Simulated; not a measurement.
Computed results, one entry a study.

## A hypothetical structure for Li2Cu

It takes space group I4/mcm (No. 140, tetragonal). Conventional cell: a = 6.220 Å, b = 6.220 Å, c = 4.951 Å, α = 90.00°, β = 90.00°, γ = 90.00°. Cu has 2 Cu at 2.48 Å and 8 Li at 2.63 Å nearest. Nearest to Li lie 4 Cu at 2.63 Å and 3 Li at 2.88 to 2.94 Å. Farther neighbours are not listed.

```yaml
method: DFT, PBE, plane-wave PAW, files of the set soft_1, scalar-relativistic, ferromagnetic start, cell and ions relaxed at zero pressure; PAW set soft_1
program: unnamed code
settings: cutoff 420 eV, 7×7×7 k-mesh, Fermi-Dirac occupations, smearing width 0.05 eV, collinear spin, PAW set soft 1, starting moments 0.6 0.6 0 0 0 0 μB
cost: 1 run, 21 s in all on 4 threads of Arm Neoverse V2, shared host (the runs of this entry)
notes: The program’s warnings: seeded moment not kept.
space_group_relaxed: I4/mcm
conventional_cell: a = 6.220, b = 6.220, c = 4.951 Å; α = 90.0°, β = 90.0°, γ = 90.0°
volume_per_atom: 15.96 Å³ (guess 15.92)
total_moment: 0.00 μB in the cell of 6 atoms
```

Li2Cu relaxes to I4/mcm with a = 6.220, b = 6.220 and c = 4.951 Å. The guessed volume was near the relaxed one.

[Logs are printed without paths, hosts, clocks, repeated set-up lines and the standing remarks that a program may print on its own settings, such as how far it seeks lower states.]

[Hosts, paths, dates, database ids (printed as entryN), source tags and the programs' standing remarks are cut or masked in the printed files.]
